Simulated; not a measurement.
**CaO, rock salt: band edges under a change of volume**

How fast do the gaps move when the cell is scaled evenly?

Calculated with an electronic-structure code, PBEsol, PAW files of the set soft_1, cutoff 600 eV, Fermi–Dirac smearing 0.02 eV, k-mesh 10×10×10, no spin polarisation, no spin-orbit coupling.

Reference cell, relaxed at zero pressure with PBEsol (Fm-3m): a = 3.3706 Å, b = 3.3706 Å, c = 3.3706 Å, α = 60.00°, β = 60.00°, γ = 60.00°.

```
atom       x       y       z
  Ca  0.0000  0.0000  0.0000
   O  0.5000  0.5000  0.5000
```

Levels are read on the k-mesh and along lines from Γ to X = (0.5, 0, 0.5), L = (0.5, 0.5, 0.5), K = (0.375, 0.375, 0.75) and W = (0.5, 0.25, 0.75) in the reciprocal basis of this cell (the letters only name these points), and count from the highest filled level.

```
ln(V/V0)  gap (eV)  direct gap at Γ (eV)  lowest empty at X (eV)
 −0.0619     3.499                 5.314                   3.499
 −0.0202     3.531                 4.950                   3.531
  0.0000     3.543                 4.781                   3.543
  0.0198     3.553                 4.618                   3.553
  0.0392     3.560                 4.463                   3.560
  0.0583     3.565                 4.314                   3.565
```

**Question.** Fit the lowest empty level at X and give it at ln(V/V0) = −0.0408, a row left out above.

A straight line through the 6 rows: the means are 0.005867 for ln(V/V0) and 3.5418 for the level, Σ(Δx)² = 0.009361 and ΣΔxΔy = 0.005154, so the slope is 0.005154/0.009361 = 0.5506 and the intercept 3.5418 − (0.5506)(0.005867) = 3.5386.

The slope is the volume deformation potential of this gap, 0.55 eV, as a mean over the range. The line gives 3.516 eV. The run itself gives 3.516 eV, so the estimate misses by 0.000 eV; the fitted rows themselves lie up to 0.006 eV off the law.

The rows curve: the slope runs from 0.77 between the first two to 0.26 eV between the last two, so the line is a mean over the range.

The gap lies below the direct one at Γ in every row. Semilocal functionals give gaps that are too small, and the error differs from valley to valley, so the order of close valleys can be wrong too.

Measured cost of this study's runs, whether or not they are used above (PBEsol, CaO, 2 atoms, k-mesh 10×10×10, cutoff 600 eV), all on 8 threads of Arm Neoverse V1, shared host:

| run | runs | wall time |
| --- | --- | --- |
| cell relaxation | 1 | 2 s |
| relaxation of atoms and bands | 7 | 1 to 1.6 s each |

[Logs are printed without paths, hosts, clocks, repeated set-up lines and the standing remarks that a program may print on its own settings, such as how far it seeks lower states.]
